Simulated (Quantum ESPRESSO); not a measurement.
# SiC (F-43m): a volume series of phonon spectra, part 3 of 8

Aim: how the vibrations of SiC shift with volume, and the expansion that follows.

Quantum ESPRESSO 7.5; DFT LDA, scalar-relativistic, plane waves, GBRV ultrasoft pseudopotentials.

So far. Step 2 (Probe on a coarse mesh): The start is under -4.5 GPa at this level and looks like an insulator or semiconductor on this mesh. Step 3 (Finding the static equilibrium): After the last step pw.x solved the final cell once more on a basis chosen for it, which moves the energy without moving the atoms.

## 4. Ground state at this cell

A tight ground state at this cell gives the energy of this member; its pressure is the stress at this cutoff, which can carry an offset from the finite basis.

Input file scf.in:

```
&control
   calculation = 'scf'
   prefix = 'x'
   outdir = './tmp'
   pseudo_dir = './pseudo'
   tprnfor = .true.
   tstress = .true.
/
&system
   ibrav = 0
   nat = 2
   ntyp = 2
   ecutwfc = 45.0
   ecutrho = 270.0
   occupations = 'fixed'
   nbnd = 6
/
&electrons
   conv_thr = 1.0d-12
   mixing_beta = 0.7
   electron_maxstep = 100
/
ATOMIC_SPECIES
 Si     28.0850  Si.upf
 C      12.0110  C.upf
CELL_PARAMETERS angstrom
     0.000000000    2.164116584    2.164116584
     2.164116584    0.000000000    2.164116584
     2.164116584    2.164116584    0.000000000
ATOMIC_POSITIONS crystal
 Si     0.000000000   0.000000000   0.000000000
 C      0.250000000   0.250000000   0.250000000
K_POINTS automatic
 10 10 10 0 0 0
```

On the command line:

```bash
OMP_NUM_THREADS=1 mpirun -n 8 pw.x -nk 8 -in scf.in > scf.out
```

The log of the run:

```text
[banner, memory and clock lines left out]
Program PWSCF v.7.5

     Message from routine setup:
     using ibrav=0 with symmetry is DISCOURAGED, use correct ibrav instead

     G-vector sticks info

     bravais-lattice index     =            0
     lattice parameter (alat)  =       5.7836  a.u.
     unit-cell volume          =     136.7945 (a.u.)^3
     number of atoms/cell      =            2
     number of atomic types    =            2
     number of electrons       =         8.00
     number of Kohn-Sham states=            6
     kinetic-energy cutoff     =      45.0000  Ry
     charge density cutoff     =     270.0000  Ry
     scf convergence threshold =      1.0E-12
     mixing beta               =       0.7000
     number of iterations used =            8  plain     mixing
     Exchange-correlation= SLA  PZ   NOGX NOGC
                           (   1   1   0   0   0   0   0)

     celldm(1)=   5.783550  celldm(2)=   0.000000  celldm(3)=   0.000000
     celldm(4)=   0.000000  celldm(5)=   0.000000  celldm(6)=   0.000000

     crystal axes: (cart. coord. in units of alat)
               a(1) = (   0.000000   0.707107   0.707107 )
               a(2) = (   0.707107   0.000000   0.707107 )
               a(3) = (   0.707107   0.707107   0.000000 )

     reciprocal axes: (cart. coord. in units 2 pi/alat)
               b(1) = ( -0.707107  0.707107  0.707107 )
               b(2) = (  0.707107 -0.707107  0.707107 )
               b(3) = (  0.707107  0.707107 -0.707107 )

     PseudoPot. # 1 for Si read from file:
     ./pseudo/Si.upf
     Pseudo is Ultrasoft + core correction, Zval =  4.0
     Using radial grid of  899 points,  6 beta functions with:
                l(1) =   0
                l(2) =   0
                l(3) =   1
                l(4) =   1
                l(5) =   2
                l(6) =   2
     Q(r) pseudized with  8 coefficients,  rinner =    0.900   0.900   0.900
                                                       0.900   0.900

     PseudoPot. # 2 for C  read from file:
     ./pseudo/C.upf
     Pseudo is Ultrasoft + core correction, Zval =  4.0
     Using radial grid of  721 points,  4 beta functions with:
                l(1) =   0
                l(2) =   0
                l(3) =   1
                l(4) =   1
     Q(r) pseudized with  8 coefficients,  rinner =    1.100   1.100   1.100

     atomic species   valence    mass     pseudopotential
     Si                4.00    28.08500     Si( 1.00)
     C                 4.00    12.01100     C ( 1.00)

     24 Sym. Ops. (no inversion) found

   Cartesian axes

     site n.     atom                  positions (alat units)
         1        Si     tau(   1) = (   0.0000000   0.0000000   0.0000000  )
         2        C      tau(   2) = (   0.3535534   0.3535534   0.3535534  )

     number of k points=    47
                       cart. coord. in units 2pi/alat
        k(    1) = (   0.0000000   0.0000000   0.0000000), wk =   0.0020000
        k(    2) = (   0.0707107   0.0707107  -0.0707107), wk =   0.0160000
        k(    3) = (   0.1414214   0.1414214  -0.1414214), wk =   0.0160000
        k(    4) = (   0.2121320   0.2121320  -0.2121320), wk =   0.0160000
        k(    5) = (   0.2828427   0.2828427  -0.2828427), wk =   0.0160000
        k(    6) = (  -0.3535534  -0.3535534   0.3535534), wk =   0.0080000
        k(    7) = (   0.1414214  -0.0000000   0.0000000), wk =   0.0120000
        k(    8) = (   0.2121320   0.0707107  -0.0707107), wk =   0.0480000
        k(    9) = (   0.2828427   0.1414214  -0.1414214), wk =   0.0480000
        k(   10) = (   0.3535534   0.2121320  -0.2121320), wk =   0.0480000
        k(   11) = (  -0.2828427  -0.4242641   0.4242641), wk =   0.0480000
        k(   12) = (  -0.2121320  -0.3535534   0.3535534), wk =   0.0480000
        k(   13) = (  -0.1414214  -0.2828427   0.2828427), wk =   0.0480000
        k(   14) = (  -0.0707107  -0.2121320   0.2121320), wk =   0.0480000
        k(   15) = (   0.0000000  -0.1414214   0.1414214), wk =   0.0240000
        k(   16) = (   0.2828427  -0.0000000   0.0000000), wk =   0.0120000
[...]
k(   40) = (   0.0000000  -0.2828427   0.4242641), wk =   0.0480000
        k(   41) = (  -0.1414214  -0.5656854   0.7071068), wk =   0.0480000
        k(   42) = (  -0.0707107  -0.4949747   0.6363961), wk =   0.0960000
        k(   43) = (   0.0000000  -0.4242641   0.5656854), wk =   0.0480000
        k(   44) = (  -0.7071068   0.1414214   0.0000000), wk =   0.0240000
        k(   45) = (  -0.1414214  -0.4242641   0.7071068), wk =   0.0480000
        k(   46) = (  -0.0707107  -0.3535534   0.6363961), wk =   0.0480000
        k(   47) = (  -0.7071068   0.2828427   0.0000000), wk =   0.0240000

     Dense  grid:    10177 G-vectors     FFT dimensions: (  32,  32,  32)

     Smooth grid:     5601 G-vectors     FFT dimensions: (  25,  25,  25)

     Initial potential from superposition of free atoms

     starting charge       7.9994, renormalised to       8.0000
     Starting wfcs are    8 randomized atomic wfcs

     per-process dynamical memory:    14.2 Mb

     Self-consistent Calculation

     iteration #  1     ecut=    45.00 Ry     beta= 0.70
     Davidson diagonalization with overlap
     ethr =  1.00E-02,  avg # of iterations =  3.1

     total energy              =     -21.03087899 Ry
     estimated scf accuracy    <       0.46460992 Ry

     iteration #  2     ecut=    45.00 Ry     beta= 0.70
     Davidson diagonalization with overlap
     ethr =  5.81E-03,  avg # of iterations =  2.0

     total energy              =     -21.17558372 Ry
     estimated scf accuracy    <       0.16443218 Ry

     iteration #  3     ecut=    45.00 Ry     beta= 0.70
     Davidson diagonalization with overlap
     ethr =  2.06E-03,  avg # of iterations =  1.7

     total energy              =     -21.19919755 Ry
     estimated scf accuracy    <       0.00216052 Ry

     iteration #  4     ecut=    45.00 Ry     beta= 0.70
     Davidson diagonalization with overlap
     ethr =  2.70E-05,  avg # of iterations =  4.5

     total energy              =     -21.20018875 Ry
     estimated scf accuracy    <       0.00109741 Ry

     iteration #  5     ecut=    45.00 Ry     beta= 0.70
     Davidson diagonalization with overlap
     ethr =  1.37E-05,  avg # of iterations =  2.2

     total energy              =     -21.20048874 Ry
     estimated scf accuracy    <       0.00006317 Ry

     iteration #  6     ecut=    45.00 Ry     beta= 0.70
     Davidson diagonalization with overlap
     ethr =  7.90E-07,  avg # of iterations =  3.0

     total energy              =     -21.20049707 Ry
     estimated scf accuracy    <       0.00000339 Ry

     iteration #  7     ecut=    45.00 Ry     beta= 0.70
     Davidson diagonalization with overlap
     ethr =  4.24E-08,  avg # of iterations =  3.5

     total energy              =     -21.20049922 Ry
     estimated scf accuracy    <       0.00000052 Ry

     iteration #  8     ecut=    45.00 Ry     beta= 0.70
     Davidson diagonalization with overlap
     ethr =  6.52E-09,  avg # of iterations =  2.0

     total energy              =     -21.20049932 Ry
     estimated scf accuracy    <          2.9E-10 Ry

     iteration #  9     ecut=    45.00 Ry     beta= 0.70
     Davidson diagonalization with overlap
     ethr =  3.63E-12,  avg # of iterations =  5.2

     total energy              =     -21.20049932 Ry
     estimated scf accuracy    <          3.1E-09 Ry

     iteration # 10     ecut=    45.00 Ry     beta= 0.70
     Davidson diagonalization with overlap
     ethr =  3.63E-12,  avg # of iterations =  3.0

     total energy              =     -21.20049932 Ry
     estimated scf accuracy    <          9.9E-11 Ry

     iteration # 11     ecut=    45.00 Ry     beta= 0.70
     Davidson diagonalization with overlap
     ethr =  1.24E-12,  avg # of iterations =  1.7

     total energy              =     -21.20049932 Ry
     estimated scf accuracy    <          7.7E-12 Ry

     iteration # 12     ecut=    45.00 Ry     beta= 0.70
     Davidson diagonalization with overlap
     ethr =  1.00E-13,  avg # of iterations =  2.1

     End of self-consistent calculation

          k = 0.0000 0.0000 0.0000 (   725 PWs)   bands (ev):

    -6.0016   9.4769   9.4769   9.4769  16.0033  16.8140

          k = 0.0707 0.0707-0.0707 (   700 PWs)   bands (ev):

    -5.8024   8.4760   9.3417   9.3417  16.1763  17.0591

          k = 0.1414 0.1414-0.1414 (   691 PWs)   bands (ev):

    -5.2131   6.3467   9.0317   9.0317  15.8172  17.4157

          k = 0.2121 0.2121-0.2121 (   694 PWs)   bands (ev):

    -4.2666   4.0035   8.7129   8.7129  15.4043  17.2623

          k = 0.2828 0.2828-0.2828 (   685 PWs)   bands (ev):

    -3.0826   1.9005   8.4927   8.4927  15.1387  16.8716

          k =-0.3536-0.3536 0.3536 (   700 PWs)   bands (ev):

    -2.3056   0.8062   8.4155   8.4155  15.0503  16.6991

          k = 0.1414-0.0000 0.0000 (   693 PWs)   bands (ev):

    -5.7360   8.7479   8.9956   8.9956  16.0108  16.7258

          k = 0.2121 0.0707-0.0707 (   691 PWs)   bands (ev):

    -5.2764   7.0819   8.5595   8.8555  15.6414  17.0526

          k = 0.2828 0.1414-0.1414 (   700 PWs)   bands (ev):

    -4.4465   4.8519   8.2171   8.4832  15.3653  17.1832

          k = 0.3536 0.2121-0.2121 (   698 PWs)   bands (ev):

    -3.3223   2.6757   8.0331   8.0620  15.1242  16.7629

          k =-0.2828-0.4243 0.4243 (   701 PWs)   bands (ev):

    -2.2675   1.1134   7.6670   8.1193  15.1119  16.4945

          k =-0.2121-0.3536 0.3536 (   701 PWs)   bands (ev):

    -2.5528   1.5032   7.4752   8.3677  15.3667  16.5278

          k =-0.1414-0.2828 0.2828 (   694 PWs)   bands (ev):

    -3.7211   3.3732   7.5111   8.7459  15.7634  16.9204

          k =-0.0707-0.2121 0.2121 (   696 PWs)   bands (ev):

    -4.7625   5.5938   7.8068   9.1450  16.1953  17.3149

          k = 0.0000-0.1414 0.1414 (   694 PWs)   bands (ev):

    -5.4730   7.5431   8.4614   9.3978  16.5094  16.8318

          k = 0.2828-0.0000 0.0000 (   693 PWs)   bands (ev):

    -4.9495   7.1378   8.0069   8.0069  14.4432  16.6178

          k = 0.3536 0.0707-0.0707 (   693 PWs)   bands (ev):

[...]
k = 0.4243 0.1414-0.1414 (   698 PWs)   bands (ev):

[...]
k =-0.2121-0.4950 0.4950 (   697 PWs)   bands (ev):

[...]
k =-0.1414-0.4243 0.4243 (   699 PWs)   bands (ev):

[...]
k =-0.0707-0.3536 0.3536 (   693 PWs)   bands (ev):

[...]
k = 0.0000-0.2828 0.2828 (   688 PWs)   bands (ev):

[...]
k = 0.4243 0.0000-0.0000 (   701 PWs)   bands (ev):

[...]
k = 0.4950 0.0707-0.0707 (   693 PWs)   bands (ev):

[...]
k =-0.1414-0.5657 0.5657 (   698 PWs)   bands (ev):

[...]
k =-0.0707-0.4950 0.4950 (   701 PWs)   bands (ev):

[...]
k =-0.0000-0.4243 0.4243 (   696 PWs)   bands (ev):

[...]
k = 0.5657-0.0000 0.0000 (   700 PWs)   bands (ev):

[...]
k =-0.0707-0.6364 0.6364 (   702 PWs)   bands (ev):

[...]
k = 0.0000-0.5657 0.5657 (   696 PWs)   bands (ev):

[...]
k =-0.7071 0.0000 0.0000 (   692 PWs)   bands (ev):

[...]
k = 0.2828 0.1414 0.0000 (   687 PWs)   bands (ev):

[...]
k = 0.3536 0.2121-0.0707 (   697 PWs)   bands (ev):

[...]
k =-0.2828-0.4243 0.5657 (   697 PWs)   bands (ev):

[...]
k =-0.2121-0.3536 0.4950 (   694 PWs)   bands (ev):

[...]
k = 0.4243 0.1414-0.0000 (   694 PWs)   bands (ev):

[...]
k =-0.2121-0.4950 0.6364 (   699 PWs)   bands (ev):

[...]
k =-0.1414-0.4243 0.5657 (   703 PWs)   bands (ev):

[...]
k =-0.0707-0.3536 0.4950 (   699 PWs)   bands (ev):

[...]
k = 0.0000-0.2828 0.4243 (   692 PWs)   bands (ev):

[...]
k =-0.1414-0.5657 0.7071 (   695 PWs)   bands (ev):

[...]
k =-0.0707-0.4950 0.6364 (   700 PWs)   bands (ev):

[...]
k = 0.0000-0.4243 0.5657 (   701 PWs)   bands (ev):

    -0.9075   2.3463   3.7716   6.4126  13.7091  18.1531

          k =-0.7071 0.1414 0.0000 (   710 PWs)   bands (ev):

    -0.7187   1.8030   5.5926   5.6045  11.9655  14.8901

          k =-0.1414-0.4243 0.7071 (   700 PWs)   bands (ev):

    -1.3904   2.7096   4.5376   5.9385  14.3582  17.7444

          k =-0.0707-0.3536 0.6364 (   700 PWs)   bands (ev):

    -0.8248   2.3272   4.2080   5.5417  14.5867  18.0228

          k =-0.7071 0.2828 0.0000 (   700 PWs)   bands (ev):

    -0.5725   2.2889   4.5684   4.8033  14.1283  17.5400

     highest occupied, lowest unoccupied level (ev):     9.4769   10.7779

!    total energy              =     -21.20049932 Ry
     estimated scf accuracy    <          1.0E-13 Ry

     The total energy is the sum of the following terms:
     one-electron contribution =       5.71361404 Ry
     hartree contribution      =       2.29878264 Ry
     xc contribution           =      -8.13772261 Ry
     ewald contribution        =     -21.07517339 Ry

     convergence has been achieved in  12 iterations

     Forces acting on atoms (cartesian axes, Ry/au):

     atom    1 type  1   force =     0.00000000   -0.00000000    0.00000000
     atom    2 type  2   force =     0.00000000    0.00000000    0.00000000

     Total force =     0.000000     Total SCF correction =     0.000000

     Computing stress (Cartesian axis) and pressure

          total   stress  (Ry/bohr**3)                   (kbar)     P=       -0.07
  -0.00000049  -0.00000000  -0.00000000           -0.07       -0.00       -0.00
  -0.00000000  -0.00000049  -0.00000000           -0.00       -0.07       -0.00
  -0.00000000  -0.00000000  -0.00000049           -0.00       -0.00       -0.07

     XML data file, charge density, pseudopotentials, collected wavefunctions
```

Wall time 1.9 s (8 MPI ranks of Arm Neoverse V1, shared host).

On a basis chosen for the relaxed cell the pressure is -0.0070 GPa, small enough for phonons.

(Continued in part 4 of 8.)

[Logs are printed without paths, hosts, clocks, repeated set-up lines and the standing remarks that a program may print on its own settings, such as how far it seeks lower states.]

[Hosts, paths, dates, database ids (printed as entryN), source tags and the programs' standing remarks are cut or masked in the printed files.]

[A step with changed settings may run another functional than the one named; its input shows which.]

[Of the runs on displaced cells, only some may be shown.]
